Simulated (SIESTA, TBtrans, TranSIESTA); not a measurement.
# Transport through BN in line between two Pt chains, part 2 of 5

A study of how the conductance of BN in line between two Pt chains changes with the level of theory. The current runs along the third cell vector; the first and last atoms are layers of the leads.

SIESTA 5.4.2, TranSIESTA 5.4.2 and TBtrans 5.4.2; PBE, numerical atomic orbitals (DZP), PseudoDojo norm-conserving files converted to PSML; other levels are named step by step (the session's first sound run).

So far. Step 2 (One principal layer of the lead): SIESTA lists orbital radii in bohr. The longest on the lead's atoms, 6.39 bohr, is 3.38 Å, so two such orbitals overlap up to 6.77 Å; the nearest atoms of layers two apart are 12.00 Å apart. The projectors of the pseudopotentials let the Hamiltonian reach a little farther than the overlap. Step 3 (Self-consistent junction, 0 V, case PBE, DZP): The open region is not held to a fixed charge; it ends 0.0051 electron over neutrality, which is small.

### Step 4. T(E) at 0 V, case PBE, DZP

This step: PBE, numerical atomic orbitals (DZP), PseudoDojo norm-conserving files converted to PSML; open system by non-equilibrium Green functions (TBtrans 5.4.2).

With the Hamiltonian fixed, the transmission follows on an energy grid along the real axis; no further self-consistency is needed.

TBT.fdf

```
TS.Voltage 0 eV
%block TBT.k
  1 0 0 0.0
  0 1 0 0.0
  0 0 1 0.0
%endblock TBT.k
%block TBT.Contour.line
  from -2.0125 eV to 2.0125 eV
  delta 0.025 eV
  method mid-rule
%endblock TBT.Contour.line
TBT.T.Bulk true
TBT.DOS.Gf true
TBT.T.Eig 3
TBT.Elecs.Eta 0.0001 eV
TBT.DOS.A true
TBT.Current.Orb true
%include DEV.fdf
```

Run with:

```sh
> OMP_NUM_THREADS=1 mpirun -n 2 tbtrans TBT.fdf > dzp.tbt0.out
```

Output:

```text
[set-up: chosen lines alone; mixer, timer, moment and ruler lines and repeats of a warning are left out throughout]
                           *  WELCOME TO TBtrans  *
reinit: Reading from file TBT.fdf
reinit: System Label: DEV
tbt: Number of transport k-points = 1
tbt: Electronic temperature (reference)             =  300.0000 K
tbt: No applied bias
tbt:           >> Electrodes <<
tbt: >> Left
tbt:   Chemical shift                               =    0.000000 eV
tbt:   Electronic temperature                       =  300.000000 K
tbt:   Electrode self-energy imaginary Eta          =  0.1000E-03 eV
tbt: >> Right
tbt:   Chemical shift                               =    0.000000 eV
tbt:   Electronic temperature                       =  300.000000 K
tbt:   Electrode self-energy imaginary Eta          =  0.1000E-03 eV
ts:              >> TBtrans contour <<
 Left principal cell is perfect!
 Right principal cell is perfect!
Region (6): [A]-device
  [ 5 -- 10 ]
  [ 1 -- 4 ]
  [ 5 -- 7 ]
  [ 11 -- 14 ]
  [ 9 -- 10 ]
Region (3): [TRI] device region
tbt: [memory] sum of electrode and sparse: 1.139 MB
tbt: Estimated file size of DEV.TBT.nc: 5.019 MB
[...]
Currents (ensure entire Fermi function window):
Left -> Right, V [V] / I [A]:  0.00000     V /  0.00000     A
Left -> Right, V [V] / P [W]:  0.00000     V /  0.00000     W
```

Run time: 4.2 s. Hardware: 2 MPI ranks of Arm Neoverse V2, shared host; peak memory 0.19 GiB.

Numbers from this step:

* transmission at the Fermi level: 1.924
* open channels of the lead: 3.998
* conductance: 1.923 G₀
* thermopower: -0.9947 μV/K

One spin. Transmission against energy, zero at the Fermi level:

```
energy (eV)  transmission
     -2.000          1.05
     -1.800          1.13
     -1.600          1.23
     -1.400          1.31
     -1.200          1.40
     -1.000          1.50
     -0.800          1.59
     -0.600          1.69
     -0.400          1.78
     -0.200          1.86
      0.000          1.92
      0.200          1.96
      0.325          1.99
      0.400          1.85
      0.600          1.56
      0.800        0.0790
      1.000        0.0651
      1.200        0.0571
      1.400        0.0519
      1.600        0.0483
      1.800        0.0455
      2.000        0.0431
```

Mulliken DOS an atom, one spin over height of the atomic layer and energy from the Fermi level.

Values in states/eV, 22 rows by 6 columns, each cell a mean:
```
0.05 0.07 0.03 0.02 0.06 0.05
0.05 0.07 0.04 0.02 0.06 0.05
0.05 0.07 0.04 0.02 0.06 0.05
0.06 0.07 0.04 0.02 0.06 0.06
0.06 0.07 0.04 0.02 0.07 0.06
0.07 0.08 0.04 0.02 0.07 0.07
0.09 0.08 0.05 0.03 0.07 0.08
0.73 0.51 0.23 0.35 0.85 1.04
0.75 0.50 0.23 0.30 0.73 0.84
1.25 0.84 0.24 0.28 0.80 1.07
1.10 0.96 0.24 0.26 0.89 1.06
0.79 0.94 0.23 0.24 0.94 0.81
1.02 3.42 0.24 0.23 1.32 2.05
0.83 2.34 0.23 0.22 2.53 3.17
1.93 1.78 0.22 0.22 3.85 1.52
3.33 1.46 0.21 0.21 3.39 0.55
4.06 1.19 0.21 0.20 3.05 2.97
1.38 0.78 0.20 0.19 1.19 1.69
1.08 0.70 0.20 0.18 0.64 1.08
0.84 0.60 0.20 0.18 0.45 1.02
0.30 0.49 0.19 0.18 0.20 0.46
0.26 0.51 0.19 0.18 0.18 0.51
```
Columns: height of the atomic layer (Å) from 10.8 to 20.6 (not evenly spaced); rows upwards: energy from the Fermi level (eV) from -2 to 2.

One spin. Open channels of the lead against energy, zero at the Fermi level:

```
energy (eV)  open channels of the lead
     -2.000                       3.00
     -1.900                       3.00
     -1.800                       3.00
     -1.700                       3.00
     -1.600                       4.00
     -1.500                       4.00
     -1.400                       4.00
     -1.300                       4.00
     -1.200                       4.00
     -1.100                       5.99
     -1.000                       5.99
     -0.900                       5.99
     -0.800                       5.99
     -0.700                       5.99
     -0.600                       5.99
     -0.500                       5.99
     -0.400                       5.99
     -0.300                       5.99
     -0.200                       4.00
     -0.100                       4.00
      0.000                       4.00
      0.100                       4.00
      0.200                       4.00
      0.300                       4.00
      0.400                       3.00
      0.500                       3.00
      0.600                       3.00
      0.700                       3.00
      0.800                      1.000
      0.900                      1.000
      1.000                      1.000
      1.100                      1.000
      1.200                      1.000
      1.300                      1.000
      1.400                      1.000
      1.500                      1.000
      1.600                      1.000
      1.700                      1.000
      1.800                      1.000
      1.900                      1.000
      2.000                      1.000
```

The density of states, device has structure finer than the step of the table below, so its rows give means over 0.2 eV, whole bins alone (the curve runs from -2 to 2 eV). Peaks (eV: height): -1.12: 19.9.

One spin; device region. Table of density of states, device by energy, zero at the Fermi level; means over each step:

```
energy (eV)  density of states, device (states/eV)
       -1.8                                   1.81
       -1.6                                   2.83
       -1.4                                   3.89
       -1.2                                   6.37
       -1.0                                   11.5
       -0.8                                   9.08
       -0.6                                   9.68
       -0.4                                   8.90
       -0.2                                   6.12
        0.0                                   4.22
        0.2                                   4.73
        0.4                                   3.59
        0.6                                   3.69
        0.8                                   1.03
        1.0                                  0.353
        1.2                                  0.323
        1.4                                  0.306
        1.6                                  0.296
        1.8                                  0.289
```

Table of eigenchannel transmission by energy, zero at the Fermi level:

```
energy (eV)  channel 1  channel 2  channel 3
     -2.000      0.485      0.485     0.0831
     -1.900      0.503      0.503     0.0853
     -1.800      0.521      0.521     0.0883
     -1.700      0.540      0.540     0.0930
     -1.600      0.559      0.559      0.109
     -1.500      0.578      0.578      0.114
     -1.400      0.598      0.598      0.118
     -1.300      0.618      0.618      0.122
     -1.200      0.638      0.638      0.127
     -1.100      0.658      0.658      0.133
     -1.000      0.678      0.678      0.140
     -0.900      0.698      0.698      0.149
     -0.800      0.718      0.718      0.158
     -0.700      0.736      0.736      0.169
     -0.600      0.754      0.754      0.181
     -0.500      0.772      0.772      0.193
     -0.400      0.788      0.788      0.205
     -0.300      0.802      0.802      0.218
     -0.200      0.815      0.815      0.230
     -0.100      0.827      0.827      0.241
      0.000      0.836      0.836      0.252
      0.100      0.842      0.842      0.263
      0.200      0.844      0.844      0.275
      0.300      0.841      0.841      0.297
      0.400      0.829      0.829      0.196
      0.500      0.800      0.800      0.138
      0.600      0.727      0.727      0.108
      0.700      0.457      0.457     0.0906
      0.800     0.0790     4.4e-8     4.4e-8
      0.900     0.0710     3.9e-9     3.9e-9
      1.000     0.0651    9.6e-10    9.6e-10
      1.100     0.0606    3.5e-10    3.5e-10
      1.200     0.0571    1.6e-10    1.6e-10
      1.300     0.0543    8.3e-11    8.3e-11
      1.400     0.0519    4.9e-11    4.9e-11
      1.500     0.0500    3.1e-11    3.1e-11
      1.600     0.0483    2.1e-11    2.1e-11
      1.700     0.0468    1.5e-11    1.5e-11
      1.800     0.0455    1.2e-11    1.2e-11
      1.900     0.0442    9.5e-12    9.5e-12
      2.000     0.0431    7.9e-12    7.9e-12
```

The conductance is 1.92 G0. The largest eigenchannels at the Fermi level pass 0.84, 0.84 and 0.25. By hand: With G0 = 2e²/h = 77.48 µS, G = 1.92 × 77.48 µS = 149 µS, a resistance of 6.71 kΩ. Mott's formula S = −(π²k²T/3e) d ln T/dE has the factor 7.33 µV/K × eV at 300 K; T(−0.05 eV) = 1.910 and T(+0.05 eV) = 1.936 give a slope of 0.136 per eV and S ≈ -0.997 µV/K, against -0.995 from the full integral. The shot noise follows from the channels: F = ΣT(1 − T)/ΣT = 0.463 / 1.92 = 0.24.

### Step 5. Self-consistent junction, 0 V, case basis SZ

This step: PBE, numerical atomic orbitals (SZ), PseudoDojo norm-conserving files converted to PSML; open system by non-equilibrium Green functions (TranSIESTA 5.4.2).

Changed here: basis SZ. A smaller basis is cheaper as a rule and a larger one more complete; the conductance shows what that is worth. The electrode was run again at this level first.

DEV.fdf

```
SystemLabel DEV
NumberOfAtoms 14
NumberOfSpecies 3
%block ChemicalSpeciesLabel
  1 78 Pt
  2 5 B
  3 7 N
%endblock ChemicalSpeciesLabel
LatticeConstant 1.0 Ang
%block LatticeVectors
  9.000000 0.000000 0.000000
  0.000000 9.000000 0.000000
  0.000000 0.000000 31.425000
%endblock LatticeVectors
AtomicCoordinatesFormat Ang
%block AtomicCoordinatesAndAtomicSpecies
  4.500000 4.500000 1.200000 1
  4.500000 4.500000 3.600000 1
  4.500000 4.500000 6.000000 1
  4.500000 4.500000 8.400000 1
  4.500000 4.500000 10.800000 1
  4.500000 4.500000 13.200000 1
  4.500000 4.500000 15.153400 2
  4.500000 4.500000 16.433400 3
  4.500000 4.500000 18.225000 1
  4.500000 4.500000 20.625000 1
  4.500000 4.500000 23.025000 1
  4.500000 4.500000 25.425000 1
  4.500000 4.500000 27.825000 1
  4.500000 4.500000 30.225000 1
%endblock AtomicCoordinatesAndAtomicSpecies
XC.Functional GGA
XC.Authors PBE
PAO.BasisSize SZ
PAO.EnergyShift 0.01 Ry
PAO.SplitNorm 0.15
Mesh.Cutoff 300 Ry
ElectronicTemperature 300 K
Spin non-polarized
MaxSCFIterations 200
SCF.MustConverge true
SCF.DM.Tolerance 0.002
SCF.H.Tolerance 0.03 eV
TS.SCF.DM.Tolerance 0.0001
TS.SCF.H.Tolerance 2.205e-04 Ry
SCF.Mixer.Method Pulay
SCF.Mixer.Weight 0.1
SCF.Mixer.History 10
WriteMullikenPop 1
%block kgrid.MonkhorstPack
  1 0 0 0.0
  0 1 0 0.0
  0 0 5 0.0
%endblock kgrid.MonkhorstPack
%block TS.Elecs
  Left
  Right
%endblock TS.Elecs
%block TS.Elec.Left
  HS ELEC.TSHS
  chemical-potential Left
  semi-inf-direction -A3
  electrode-position 1
  bulk true
  Eta 0.0001 eV
  Out-of-core true
  tbt.Out-of-core false
%endblock TS.Elec.Left
%block TS.Elec.Right
  HS ELEC.TSHS
  chemical-potential Right
  semi-inf-direction +A3
  electrode-position end -1
  bulk true
  Eta 0.0001 eV
  Out-of-core true
  tbt.Out-of-core false
%endblock TS.Elec.Right
%block TS.ChemPots
  Left
  Right
%endblock TS.ChemPots
%block TS.ChemPot.Left
  mu V/2
  contour.eq
    begin
      C-Left
      T-Left
    end
%endblock TS.ChemPot.Left
%block TS.Contour.C-Left
  part circle
  from -120.0 eV + V/2 to -10 kT + V/2
  points 40
  method g-legendre
%endblock TS.Contour.C-Left
%block TS.Contour.T-Left
  part tail
  from prev to inf
  points 10
  method g-fermi
%endblock TS.Contour.T-Left
%block TS.ChemPot.Right
  mu -V/2
  contour.eq
    begin
      C-Right
      T-Right
    end
%endblock TS.ChemPot.Right
%block TS.Contour.C-Right
  part circle
  from -120.0 eV - V/2 to -10 kT - V/2
  points 40
  method g-legendre
%endblock TS.Contour.C-Right
%block TS.Contour.T-Right
  part tail
  from prev to inf
  points 10
  method g-fermi
%endblock TS.Contour.T-Right
TS.Elecs.Neglect.Principal true
TS.Contours.Eq.Pole 2.5 eV
%block TS.Contours.nEq
  neq
%endblock TS.Contours.nEq
%block TS.Contour.nEq.neq
  part line
  from -|V|/2 - 5 kT to |V|/2 + 5 kT
  delta 0.02 eV
  method mid-rule
%endblock TS.Contour.nEq.neq
SaveElectrostaticPotential true
DM.UseSaveDM true
SolutionMethod transiesta
TS.Voltage 0 eV
TS.SCF.dQ.Converge false
TS.Contours.nEq.Eta 0.005 eV
```

Run with:

```sh
> OMP_NUM_THREADS=1 mpirun -n 2 siesta DEV.fdf > sz.scf0.out
```

Output:

```text
[...]
initatomlists: Number of atoms, orbitals, and projectors:     14   128   400
siesta: k-grid: Number of k-points = 3
ts: Voltage                                         =    0.0000 Volts
Attempting to read DM, EDM from TSDE file... Failed...
Attempting to read DM from file... Failed...
InitMesh: MESH = 96 x 96 x 360 = 3317760
[...]
iscf     Eharris(eV)        E_KS(eV)     FreeEng(eV)     dDmax    Ef(eV) dHmax(eV)
[...]
ts-scf:    9   -53023.755674   -53023.734739   -53023.734739  0.001853 -2.779956  0.038198
[...]
ts-q:    79.821    71.612     0.343    71.616     0.298 -0.961E-02
ts-scf:   12   -53023.722663   -53023.723442   -53023.723442  0.000095 -2.779956  0.001892
[...]
SCF Convergence by DM+H criterion
max |DM_out - DM_in|         :     0.0000953374
max |H_out - H_in|      (eV) :     0.0018923413
     Q(TS) - Q(dev)          :    -0.0096127203
SCF cycle converged after 12 iterations
Total charge                  [Q]  :    223.99039
Excess charge                [dQ]  : -9.61272E-03
siesta:         Total =  -42921.218738
siesta:         Fermi =      -2.779956
dhscf: Vacuum level (max, mean) =    1.597221    0.535315 eV
Job completed
```

Wall time 33 s (2 MPI ranks); peak memory 0.74 GiB.

The open region is not held to a fixed charge; it ends 0.0096 electron under neutrality, which is small. The largest force on an atom between the electrode layers and over 3 Å from them is 7.2 eV/Å, so this geometry lies far from its minimum at this level.

### Step 6. Transmission at zero bias, case basis SZ

This step: PBE, numerical atomic orbitals (SZ), PseudoDojo norm-conserving files converted to PSML; open system by non-equilibrium Green functions (TBtrans 5.4.2).

TBT.fdf is that of step 4.

Run with:

```sh
> OMP_NUM_THREADS=1 mpirun -n 2 tbtrans TBT.fdf > sz.tbt0.out
```

Output:

```text
[set-up: chosen lines alone; mixer, timer, moment and ruler lines and repeats of a warning are left out throughout]
                           *  WELCOME TO TBtrans  *
reinit: Reading from file TBT.fdf
reinit: System Label: DEV
tbt: Number of transport k-points = 1
tbt: Electronic temperature (reference)             =  300.0000 K
tbt: No applied bias
tbt:           >> Electrodes <<
tbt: >> Left
tbt:   Chemical shift                               =    0.000000 eV
tbt:   Electronic temperature                       =  300.000000 K
[...]
tbt:   Electronic temperature                       =  300.000000 K
tbt:   Electrode self-energy imaginary Eta          =  0.1000E-03 eV
ts:              >> TBtrans contour <<
 Left principal cell is perfect!
 Right principal cell is perfect!
Region (6): [A]-device
  [ 5 -- 10 ]
  [ 1 -- 4 ]
  [ 5 -- 7 ]
  [ 11 -- 14 ]
  [ 9 -- 10 ]
Region (3): [TRI] device region
tbt: [memory] sum of electrode and sparse: 289.391 kB
tbt: Estimated file size of DEV.TBT.nc: 1.121 MB
[...]
Currents (ensure entire Fermi function window):
Left -> Right, V [V] / I [A]:  0.00000     V /  0.00000     A
Left -> Right, V [V] / P [W]:  0.00000     V /  0.00000     W
```

Wall time 1.2 s (2 MPI ranks); peak memory 0.19 GiB.

One spin. Table of transmission by energy, zero at the Fermi level:

```
energy (eV)  transmission
     -2.000          1.40
     -1.900          1.45
     -1.800          1.49
     -1.700          1.54
     -1.600          1.58
     -1.500          1.62
     -1.400          1.66
     -1.300          1.70
     -1.200          1.74
     -1.100          1.78
     -1.000          1.81
     -0.900          1.84
     -0.800          1.87
     -0.700          1.90
     -0.600          1.93
     -0.500          1.96
     -0.400          1.98
     -0.300          2.01
     -0.200          2.03
     -0.100          2.06
      0.000          2.10
      0.100          2.15
      0.175          2.28
      0.200          2.13
      0.300          1.92
      0.400          1.79
      0.500          1.63
      0.600          1.33
      0.700         0.586
      0.800        0.0811
      0.900        0.0751
      1.000        0.0705
      1.100        0.0669
      1.200        0.0639
      1.300        0.0615
      1.400        0.0595
      1.500        0.0577
      1.600        0.0563
      1.700        0.0550
      1.800        0.0539
      1.900        0.0530
      2.000        0.0522
```

The conductance is 2.10 G0, 9.1 % over that of the case PBE, DZP. The largest eigenchannels at the Fermi level pass 0.90, 0.90 and 0.30.

### Step 7. Self-consistent junction, 0 V, case basis SZP

This step: PBE, numerical atomic orbitals (SZP), PseudoDojo norm-conserving files converted to PSML; open system by non-equilibrium Green functions (TranSIESTA 5.4.2).

Changed here: basis SZP. A smaller basis is cheaper as a rule and a larger one more complete; the conductance shows what that is worth. The electrode was run again at this level first.

DEV.fdf, as its differences from that of step 5:

```diff
@@ -33,3 +33,3 @@
 XC.Authors PBE
-PAO.BasisSize SZ
+PAO.BasisSize SZP
 PAO.EnergyShift 0.01 Ry
```

Run with:

```sh
> OMP_NUM_THREADS=1 mpirun -n 2 siesta DEV.fdf > szp.scf0.out
```

Output:

```text
[...]
initatomlists: Number of atoms, orbitals, and projectors:     14   174   400
siesta: k-grid: Number of k-points = 3
ts: Voltage                                         =    0.0000 Volts
Attempting to read DM, EDM from TSDE file... Failed...
Attempting to read DM from file... Failed...
InitMesh: MESH = 96 x 96 x 360 = 3317760
[...]
iscf     Eharris(eV)        E_KS(eV)     FreeEng(eV)     dDmax    Ef(eV) dHmax(eV)
[...]
ts-scf:    8   -52846.581429   -52846.590566   -52846.590566  0.000529 -4.568873  0.006455
[...]
ts-q:    79.228    71.309     0.727    71.306     0.714  0.703E-02
ts-scf:   11   -52846.586349   -52846.588005   -52846.588005  0.000047 -4.568873  0.000728
[...]
SCF Convergence by DM+H criterion
max |DM_out - DM_in|         :     0.0000466491
max |H_out - H_in|      (eV) :     0.0007279186
     Q(TS) - Q(dev)          :     0.0070311914
SCF cycle converged after 11 iterations
Total charge                  [Q]  :    224.00703
Excess charge                [dQ]  :  7.03119E-03
siesta:         Total =  -42940.403687
siesta:         Fermi =      -4.568873
dhscf: Vacuum level (max, mean) =    0.891995    0.302001 eV
Job completed
```

The job ended after 34 s (2 MPI ranks; peak memory 0.77 GiB).

The open region is not held to a fixed charge; it ends 0.0070 electron over neutrality, which is small. The largest force on an atom between the electrode layers and over 3 Å from them is 6.6 eV/Å, so this geometry lies far from its minimum at this level.

(Continued in part 3 of 5.)

[Logs are printed without paths, hosts, clocks, repeated set-up lines and the standing remarks that a program may print on its own settings, such as how far it seeks lower states.]

[Hosts, paths, dates, database ids (printed as entryN), source tags and the programs' standing remarks are cut or masked in the printed files.]

[The hand estimate by Mott's formula is printed only where it lies within 25 % of the full integral.]
